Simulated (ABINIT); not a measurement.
# SiC (F-43m): Bethe-Salpeter spectra with ABINIT

Wanted: excitons and ε₂ of SiC (F-43m), with cost.

Calculated with ABINIT 10.8.3; PBE and many-body steps on it, plane waves.

**1. The structure**

It takes space group F-43m (No. 216, cubic). Conventional cell: a = 4.358 Å, b = 4.358 Å, c = 4.358 Å, α = 90.00°, β = 90.00°, γ = 90.00°. Nearest to Si lie 4 C at 1.89 Å. Nearest to C lie 4 Si at 1.89 Å. Farther neighbours are not listed.

The cell and positions come from the Crystallography Open Database and are kept as given unless a step says otherwise.

**2. Empty states on the mesh, 6×6×6 mesh, 58 bands**

This step: ABINIT 10.8.3; DFT, PBE, plane waves, norm-conserving pseudopotentials.

The sums over transitions need many empty states on a uniform mesh; this step solves for them.

The input, run.abi:

```
acell 3*1.0 Angstrom
rprim 
  -0.000000000000 2.179000000000 2.179000000000
  2.179000000000 -0.000000000000 2.179000000000
  2.179000000000 2.179000000000 -0.000000000000
ntypat 2
znucl 14 6
natom 2
typat 1 2
xred 
  0.000000000000 0.000000000000 0.000000000000
  0.250000000000 0.250000000000 0.250000000000
pp_dirpath "pseudos"
pseudos "Si.upf, C.upf"
ecut 37
ngkpt 6 6 6
nshiftk 1
shiftk 0 0 0
kptopt 1
chksymbreak 0
irdden 1
istwfk *1
nband 58
prtvol 0
optdriver 6
gwr_task "HDIAGO"
paral_kgb 0
occopt 1
indata_prefix "in"
outdata_prefix "out"
tmpdata_prefix "tmp"
```

The run is started by

```console
$ OMP_NUM_THREADS=1 mpirun -n 8 abinit run.abi > log
```

Numbers of over 12 decimals in the logs are rounded to 6 here.

The log of the run:

```text
.Version 10.8.3 of ABINIT. v10.8.2 released Aug 2026.

 Symmetries : space group F-4 3 m (#216); Bravais cF (face-center cubic)
[... echo of the input left out ...]
== DATASET  1 ==================================================================
-   mpi_nproc: 8, omp_nthreads: 1 (-1 if OMP is not activated)

--- !DatasetInfo
iteration_state: {dtset: 1, }
dimensions: {natom: 2, nkpt: 16, mband: 58, nsppol: 1, nspinor: 1, nspden: 1, mpw: 1524, }
cutoff_energies: {ecut:  37.0, pawecutdg:  -1.0, }
[...]
Indirect band gap semiconductor
 Fundamental gap:     1.361 (eV)
   VBM:     6.835 (eV) at k: [ 0.0000E+00,  0.0000E+00,  0.0000E+00]
   CBM:     8.196 (eV) at k: [ 5.0000E-01,  5.0000E-01,  0.0000E+00]
 Direct gap:         4.553 (eV) at k: [ 5.0000E-01,  5.0000E-01,  0.0000E+00]

== END DATASET(S) ==============================================================
================================================================================

 -outvars: echo values of variables after computation  --------
           etotal      0.0000000000E+00
            nband          58
             nkpt          16
          spgroup         216
 [... the other variables as echoed above ...]

 Calculation completed.
```

Run time: 8.3 s. Hardware: 8 MPI ranks of Arm Neoverse V2, shared host; peak memory 1.4 GiB; 65 s of CPU time.

Numbers from this step:

```yaml
gap: 1.361 eV
k_of_the_valence_top: 0, 0, 0
k_of_the_conduction_bottom: 0.5, 0.5, 0
least_direct_gap: 4.553 eV
k_points_computed: 16
lowest_point_of_the_top_converged_band_above_the_valence_top: 73.3698 eV
```

On this mesh the gap is 1.361 eV.

The density comes from a self-consistent run that is not shown.

**3. Screening, 6×6×6 mesh, 50 bands, screening to 163.3 eV**

The RPA dielectric matrix is built and inverted for each q.

This step: RPA screening on PBE, plane waves, norm-conserving pseudopotentials.

Changes to run.abi since step 2:

```diff
@@ -20,10 +20,11 @@
 chksymbreak 0
-irdden 1
 istwfk *1
-nband 58
-prtvol 0
-optdriver 6
-gwr_task "HDIAGO"
-paral_kgb 0
 occopt 1
+irdwfk 1
+optdriver 3
+nband 50
+ecuteps 6
+inclvkb 2
+awtr 1
+symchi 1
 indata_prefix "in"
```

The log of the run:

```text
.Version 10.8.3 of ABINIT. v10.8.2 released Aug 2026.

 Symmetries : space group F-4 3 m (#216); Bravais cF (face-center cubic)
[... echo of the input left out ...]
== DATASET  1 ==================================================================
-   mpi_nproc: 8, omp_nthreads: 1 (-1 if OMP is not activated)

--- !DatasetInfo
iteration_state: {dtset: 1, }
dimensions: {natom: 2, nkpt: 16, mband: 50, nsppol: 1, nspinor: 1, nspden: 1, mpw: 1524, }
cutoff_energies: {ecut:  37.0, pawecutdg:  -1.0, }
[...]
--------------------------------------------------------------------------------
[... chi0 elements left out ...]
 For q-point:  0.000010 0.000020 0.000030
  dielectric constant =   7.0792
  dielectric constant without local fields =   7.7424

  Average fulfillment of the sum rule on Im[epsilon] for q-point    1 :     79.22  [%]
[... wings left out ...]
  q-point number  2        q = ( 0.166667, 0.000000, 0.000000) [r.l.u.]
--------------------------------------------------------------------------------
[... chi0 elements left out ...]
  Average fulfillment of the sum rule on Im[epsilon] for q-point    2 :     91.98  [%]

 [... 14 further q-points ...]
```

Run time: 10 s. Hardware: 8 MPI ranks; peak memory 0.89 GiB; 82 s of CPU time.

Numbers from this step:

| Item | Value |
| --- | --- |
| ε∞ with local fields, on this mesh, along the program's q direction | 7.079 |
| the same without local fields | 7.742 |
| plasma frequency | 23.09 eV |
| plane waves in the screening matrix | 113 |

Local fields lower ε∞ by 9 %.

**4. Self-energy, 6×6×6 mesh, 50 bands, screening to 163.3 eV**

The self-energy is evaluated for the states that the input lists, and the levels follow from it, in one-shot runs by the linearised quasiparticle equation.

This step: G0W0 on PBE, plane waves, norm-conserving pseudopotentials.

Changes to run.abi since step 3:

```diff
@@ -23,8 +23,17 @@
 irdwfk 1
-optdriver 3
+optdriver 4
 nband 50
+gwcalctyp 0
+ecutsigx 37
+symsigma 1
+nkptgw 2
+kptgw 
+  0.0000000000 0.0000000000 0.0000000000
+  0.5000000000 0.5000000000 0.0000000000
+bdgw 
+  2 8
+  3 6
 ecuteps 6
-inclvkb 2
-awtr 1
-symchi 1
+irdscr 1
+ppmodel 1
 indata_prefix "in"
```

The log of the run:

```text
.Version 10.8.3 of ABINIT. v10.8.2 released Aug 2026.

 Symmetries : space group F-4 3 m (#216); Bravais cF (face-center cubic)
[... echo of the input left out ...]
== DATASET  1 ==================================================================
-   mpi_nproc: 8, omp_nthreads: 1 (-1 if OMP is not activated)

--- !DatasetInfo
iteration_state: {dtset: 1, }
dimensions: {natom: 2, nkpt: 16, mband: 50, nsppol: 1, nspinor: 1, nspden: 1, mpw: 1524, }
cutoff_energies: {ecut:  37.0, pawecutdg:  -1.0, }
[...]
Band     E0 <VxcDFT>   SigX SigC(E0)      Z dSigC/dE  Sig(E)    E-E0       E
[...]
5   8.196 -10.505  -6.372  -3.816   0.821  -0.219 -10.245   0.261   8.457
        6  11.168 -10.770  -5.961  -4.270   0.823  -0.215 -10.326   0.443  11.612

== END DATASET(S) ==============================================================
================================================================================

 -outvars: echo values of variables after computation  --------
           etotal      0.0000000000E+00
            nband          50
             nkpt          16
          spgroup         216
 [... the other variables as echoed above ...]

 Calculation completed.
```

Wall time 3.1 s (8 MPI ranks); peak memory 0.83 GiB; 24 s of CPU time.

This step gave:

```yaml
g0w0_gap_on_the_points_computed: 1.994 eV
starting_gap_on_the_mesh: 1.361 eV
k_of_the_valence_top: 0, 0, 0
k_of_the_conduction_bottom: 0.5, 0.5, 0
least_direct_g0w0_gap_on_the_computed_points: 5.540 eV
```

The gap on the mesh goes from 1.36 eV to 1.99 eV, a correction of +0.63 eV.

The gap opens by 0.633 eV; the next steps shift the empty bands rigidly by 0.987 eV, the correction at the start's least direct gap.

**5. Dielectric constant by perturbation theory**

ε∞ sets how strongly the crystal screens. Perturbation theory gives it with local fields and without a sum over empty bands.

This step: DFT, PBE, linear response to an electric field, plane waves, norm-conserving pseudopotentials.

The input, run.abi:

```
acell 3*1.0 Angstrom
rprim 
  -0.000000000000 2.179000000000 2.179000000000
  2.179000000000 -0.000000000000 2.179000000000
  2.179000000000 2.179000000000 -0.000000000000
ntypat 2
znucl 14 6
natom 2
typat 1 2
xred 
  0.000000000000 0.000000000000 0.000000000000
  0.250000000000 0.250000000000 0.250000000000
pp_dirpath "pseudos"
pseudos "Si.upf, C.upf"
ecut 37
ngkpt 10 10 10
nshiftk 1
shiftk 0.5 0.5 0.5
chksymbreak 0
ndtset 3
nband 4
occopt 1
istwfk *1
nstep 60
tolwfr1 1e-18
iscf2 -3
rfelfd2 2
kptopt2 2
getwfk2 1
tolwfr2 1e-18
rfelfd3 3
kptopt3 2
getwfk3 1
getddk3 2
tolvrs3 1e-08
rfdir 1 1 1
nqpt2 1
nqpt3 1
qpt 0 0 0
prtwf3 0
prtden 0
optforces1 0
optstress1 0
kptopt1 1
indata_prefix "in"
outdata_prefix "out"
tmpdata_prefix "tmp"
```

The log of the run:

```text
.Version 10.8.3 of ABINIT. v10.8.2 released Aug 2026.

 DATASET    1 : space group F-4 3 m (#216); Bravais cF (face-center cubic)
[... echo of the input left out ...]
== DATASET  1 ==================================================================
-   mpi_nproc: 8, omp_nthreads: 1 (-1 if OMP is not activated)

--- !DatasetInfo
iteration_state: {dtset: 1, }
dimensions: {natom: 2, nkpt: 110, mband: 4, nsppol: 1, nspinor: 1, nspden: 1, mpw: 1514, }
cutoff_energies: {ecut:  37.0, pawecutdg:  -1.0, }
[...]
(from electric field response)
   if specified in the inputs, charge neutrality has been imposed
     j1       j2             matrix element
  dir pert dir pert     real part    imaginary part

[...]
2    2   3    4         0.0000000000         0.0000000000
   3    2   3    4        -2.7008762801         0.0000000000

== END DATASET(S) ==============================================================
================================================================================

 -outvars: echo values of variables after computation  --------
          spgroup         216
 [... the other variables as echoed above ...]

 Calculation completed.
```

Wall time 31 s (8 MPI ranks); peak memory 0.7 GiB; 4.1 min of CPU time.

The field response gives a mean ε∞ of 6.93, which the model screening below takes as its input.

**6. Excitons**

Light makes an electron and a hole together. The Bethe-Salpeter equation adds their screened attraction and their exchange, in a window of bands around the gap.

This step: Bethe-Salpeter equation on PBE with a scissors shift, plane waves, norm-conserving pseudopotentials.

The input, run.abi:

```
acell 3*1.0 Angstrom
rprim 
  -0.000000000000 2.179000000000 2.179000000000
  2.179000000000 -0.000000000000 2.179000000000
  2.179000000000 2.179000000000 -0.000000000000
ntypat 2
znucl 14 6
natom 2
typat 1 2
xred 
  0.000000000000 0.000000000000 0.000000000000
  0.250000000000 0.250000000000 0.250000000000
pp_dirpath "pseudos"
pseudos "Si.upf, C.upf"
ecut 37
ngkpt 6 6 6
nshiftk 1
shiftk 0 0 0
kptopt 1
chksymbreak 0
istwfk *1
occopt 1
irdwfk 1
optdriver 99
bs_calctype 1
mbpt_sciss 0.987 eV
bs_loband 2
nband 6
bs_exchange_term 1
bs_coulomb_term 11
bs_coupling 0
bs_algorithm 1
bs_freq_mesh 0 9 0.05 eV
zcut 0.1 eV
ecuteps 3
ecutwfn 18.5
inclvkb 2
irdscr 1
indata_prefix "in"
outdata_prefix "out"
tmpdata_prefix "tmp"
```

The log of the run:

```text
.Version 10.8.3 of ABINIT. v10.8.2 released Aug 2026.

 Symmetries : space group F-4 3 m (#216); Bravais cF (face-center cubic)
[... echo of the input left out ...]
== DATASET  1 ==================================================================
-   mpi_nproc: 8, omp_nthreads: 1 (-1 if OMP is not activated)

--- !DatasetInfo
iteration_state: {dtset: 1, }
dimensions: {natom: 2, nkpt: 16, mband: 6, nsppol: 1, nspinor: 1, nspden: 1, mpw: 544, }
cutoff_energies: {ecut:  18.5, pawecutdg:  -1.0, }
electrons: {nelect:   8.00000000E+00, charge:   0.00000000E+00, occopt:   1.00000000E+00, tsmear:   1.00000000E-02, }

 Exciton: Calculation of dielectric properties by solving the Bethe-Salpeter equation
 in frequency domain and reciprocal space on a transitions basis set.
 Based on a program developed by L. Reining, V. Olevano, F. Sottile,
 S. Albrecht, and G. Onida. Incorporated in ABINIT by M. Giantomassi.

.Using double precision arithmetic ; gwpc =  8

[... cell and pseudopotentials left out ...]
--------------------------------------------------------------------------------

 ==== K-mesh for the wavefunctions ====
 Number of points in the irreducible wedge :    16
[... list of points left out ...]
 Together with 24 symmetry operations and time-reversal symmetry
 yields   216 points in the full Brillouin Zone.

 ==== Q-mesh for the screening function ====
 Number of points in the irreducible wedge :    16
[... list of points left out ...]
 Together with 24 symmetry operations and time-reversal symmetry
 yields   216 points in the full Brillouin Zone.

 vcoul_init : cutoff-mode = AUXILIARY_FUNCTION
 q-points for optical limit:   1
     1)      0.000010    0.000020    0.000030
 setmesh: FFT mesh size selected  =    15x   15x   15
          total number of points  =         3375

 ==== Fundamental parameters for the solution of the Bethe-Salpeter equation: ====
 Algorithm: Direct diagonalization.
 Dimension of the v, W matrices,  npweps  = 27
 Cutoff for the wavefunctions,    npwwfn  = 531
 Number of k-points in the IBZ,   nkibz   = 16
 Highest empty band included,     nband   = 6
 === Spin UP ===
 Number of resonant transitions          1296
 Lowest occupied state                   2
 Highest occupied state                  4
 Lowest unoccupied state                 5
 Highest unoccupied state                6
 Minimum frequency [eV]           Emin    =   0.00
 Maximum frequency [eV]           Emax    =   9.00
 Frequency step [eV]              dE      =   0.05
 Lorentzian broadening [eV]       eta     =   0.10
 RPA L0 with KS energies and KS wavefunctions
 Scissors operator energy [eV] =          0.99
 Local fields effects (v term) included
 Excitonic effects (W term) included
 Full W_GG' included
 W is read from an external SCR file
 Resonant-only calculation (Hermitian case)

 Calculating epsilon_Macro(q-->0,w), along the following directions:
 q = (  0.756738  0.000000  0.000000) [r.l.u.]
 q = (  0.000000  0.756738  0.000000) [r.l.u.]
 q = (  0.000000  0.000000  0.756738) [r.l.u.]
 q = (  0.000000  0.655354  0.655354) [r.l.u.]
 q = (  0.655354  0.000000  0.655354) [r.l.u.]
 q = (  0.655354  0.655354  0.000000) [r.l.u.]
 Number of electrons calculated from density =    7.9983; Expected =    8.0000
 average of density, n =  0.057280
 r_s =    1.6093
 omega_plasma =   23.0864 [eV]

. Writing resonant excitonic Hamiltonian on file out_BSR; file size=   0.01 [Gb].
 Direct diagonalization of the resonant excitonic Hamiltonian, Matrix size= 1296
. Using LAPACK sequential version.
 Excitonic eigenvalues in eV up to n=   32
   5.18215   5.18324   5.18346   5.18528   5.19208   5.19318   5.86104   5.86357
   5.86606   5.86708   5.86869   5.86929   5.89000   5.89165   5.89176   5.89560
   5.89569   5.89695   6.11824   6.12095   6.12490   6.13253   6.13760   6.13899
   6.15068   6.15087   6.15193   6.15208   6.15258   6.15323   6.15368   6.15405

 First excitonic eigenvalue=    5.18 [eV]
 Last  excitonic eigenvalue=   16.93 [eV]

 GW  direct gap       5.54  0.00 [eV]
 EXC direct gap       5.18  0.00 [eV]
 EXC binding energy   0.36  0.00 [eV]

 Excitonic eigenvalues up to the GW energy gap [eV]
  1 (  5.18  0.00)
  2 (  5.18  0.00)
  3 (  5.18  0.00)
  4 (  5.19  0.00)
  5 (  5.19  0.00)
  6 (  5.19  0.00)

 Macroscopic dielectric function:
 omega [eV] <KS_RPA_nlf>  <GW_RPA_nlf>  <BSE>
   0.0000   6.7260   0.0000   5.9953   0.0000   6.5711   0.0000
   0.0500   6.7263   0.0013   5.9955   0.0009   6.5714   0.0012
   0.1000   6.7273   0.0026   5.9961   0.0017   6.5723   0.0024
   0.1500   6.7290   0.0040   5.9972   0.0026   6.5738   0.0036
   0.2000   6.7313   0.0053   5.9987   0.0034   6.5759   0.0048
   0.2500   6.7343   0.0066   6.0006   0.0043   6.5786   0.0060
   0.3000   6.7379   0.0080   6.0030   0.0051   6.5818   0.0072
   0.3500   6.7422   0.0093   6.0057   0.0060   6.5857   0.0084
   0.4000   6.7472   0.0107   6.0090   0.0069   6.5902   0.0096
   0.4500   6.7529   0.0120   6.0126   0.0077   6.5953   0.0108

 Writing KS-RPA macroscopic dielectric function without local fields to file: out_RPA_NLF_MDF
 Writing GW-RPA macroscopic dielectric function without local fields to file: out_GW_NLF_MDF
 Writing EXC Macroscopic dielectric function to file: out_EXC_MDF

== END DATASET(S) ==============================================================
================================================================================

 -outvars: echo values of variables after computation  --------
           etotal      0.0000000000E+00
            nband           6
             nkpt          16
          spgroup         216
 [... the other variables as echoed above ...]

 Calculation completed.
```

The job ended after 13 s (8 MPI ranks; peak memory 0.5 GiB; 1.7 min of CPU time).

Numbers from this step:

```
direct gap of the transition levels                            : 5.540 eV
transitions in the window                                      : 1296
first strong exciton (over a fiftieth of the strongest listed) : 5.182 eV
lowest state                                                   : 5.182 eV
binding of the lowest state below the direct gap               : 0.3579 eV
Coulomb term of one mesh cell                                  : 0.3507 eV
```

The binding is 1.0 times the screened Coulomb term of one mesh cell (0.35 eV), so it is not shown settled.

The lowest state lies at 5.182 eV, 0.358 eV under the direct gap.

Lines within 3 meV are set at the lowest of them, and the highest group, which the list may cut short, is left out. Exciton lines, with heights relative to the strongest:

| position (eV) | lines merged | oscillator strength, relative |
| --- | --- | --- |
| 5.182 | 4 | 28 |
| 5.192 | 2 | 16 |
| 5.861 | 6 | 100 |
| 5.890 | 3 | 1.2 |

The ε₂ has structure finer than the step of the table below, so its rows give means over 0.2 eV, whole bins alone (the curve runs from 0 to 9 eV). Peaks (eV: height): BSE 5.20: 8.92, 6.15: 29.6, 7.00: 40.6; no electron-hole interaction 6.50: 24.9, 7.00: 14.5, 7.60: 48.6; Kohn-Sham, no shift 5.50: 24.4, 6.00: 14.4, 6.65: 49.1.

Mean over the three Cartesian directions of q; broadening 0.1 eV; transition window only. Limits: finite bands, cutoff and mesh; exciton not shown settled in the k mesh. The ε₂ by photon energy; means over each step:

| photon energy (eV) | BSE | no electron-hole interaction | Kohn-Sham, no shift |
| --- | --- | --- | --- |
| 0.2 | 0.00480 | 0.00343 | 0.00531 |
| 0.4 | 0.00963 | 0.00687 | 0.0107 |
| 0.6 | 0.0146 | 0.0104 | 0.0162 |
| 0.8 | 0.0197 | 0.0140 | 0.0220 |
| 1.0 | 0.0251 | 0.0178 | 0.0280 |
| 1.2 | 0.0308 | 0.0217 | 0.0344 |
| 1.4 | 0.0368 | 0.0258 | 0.0413 |
| 1.6 | 0.0434 | 0.0303 | 0.0489 |
| 1.8 | 0.0506 | 0.0350 | 0.0573 |
| 2.0 | 0.0585 | 0.0402 | 0.0668 |
| 2.2 | 0.0674 | 0.0458 | 0.0775 |
| 2.4 | 0.0775 | 0.0520 | 0.0899 |
| 2.6 | 0.0890 | 0.0590 | 0.105 |
| 2.8 | 0.102 | 0.0669 | 0.122 |
| 3.0 | 0.118 | 0.0758 | 0.144 |
| 3.2 | 0.137 | 0.0861 | 0.171 |
| 3.4 | 0.160 | 0.0982 | 0.207 |
| 3.6 | 0.189 | 0.113 | 0.256 |
| 3.8 | 0.226 | 0.130 | 0.332 |
| 4.0 | 0.276 | 0.151 | 0.464 |
| 4.2 | 0.346 | 0.179 | 0.784 |
| 4.4 | 0.452 | 0.215 | 2.31 |
| 4.6 | 0.638 | 0.266 | 4.34 |
| 4.8 | 1.06 | 0.343 | 1.94 |
| 5.0 | 2.84 | 0.481 | 2.62 |
| 5.2 | 7.23 | 0.826 | 7.90 |
| 5.4 | 3.48 | 2.55 | 14.9 |
| 5.6 | 4.60 | 4.20 | 16.0 |
| 5.8 | 16.0 | 1.91 | 6.79 |
| 6.0 | 21.0 | 2.77 | 12.1 |
| 6.2 | 21.7 | 8.32 | 8.54 |
| 6.4 | 9.96 | 15.7 | 16.8 |
| 6.6 | 21.1 | 14.9 | 43.1 |
| 6.8 | 25.8 | 6.89 | 29.3 |
| 7.0 | 35.0 | 12.1 | 11.6 |
| 7.2 | 20.6 | 8.52 | 7.09 |
| 7.4 | 13.2 | 18.3 | 8.90 |
| 7.6 | 6.64 | 43.7 | 7.15 |
| 7.8 | 4.44 | 27.9 | 7.79 |
| 8.0 | 5.83 | 10.8 | 7.88 |
| 8.2 | 5.64 | 7.19 | 8.66 |
| 8.4 | 6.50 | 8.86 | 8.79 |
| 8.6 | 6.31 | 7.04 | 5.70 |
| 8.8 | 5.82 | 7.94 | 5.11 |

(Continued in part 2 of 3.)

[Paths, hosts, dates, memory and timing lines, banners, echoed tables and standing remarks are left out of the program output.]

[Logs are printed without paths, hosts, clocks, repeated set-up lines and the standing remarks that a program may print on its own settings, such as how far it seeks lower states.]

[Runs of the session that timed out or met a known fault of the program may be left out.]

[Hosts, paths, dates, database ids (printed as entryN), source tags and the programs' standing remarks are cut or masked in the printed files.]

[G0W0 gaps are taken among the corrected bands and points alone; a level outside them can change the order at an edge.]

[Where the unnamed code stands beside ABINIT at settings called matched, ABINIT's density can come from a denser mesh and the files from another edition; pairs whose starting gaps differed by over 0.03 eV were left out, so agreement reads better than it is.]
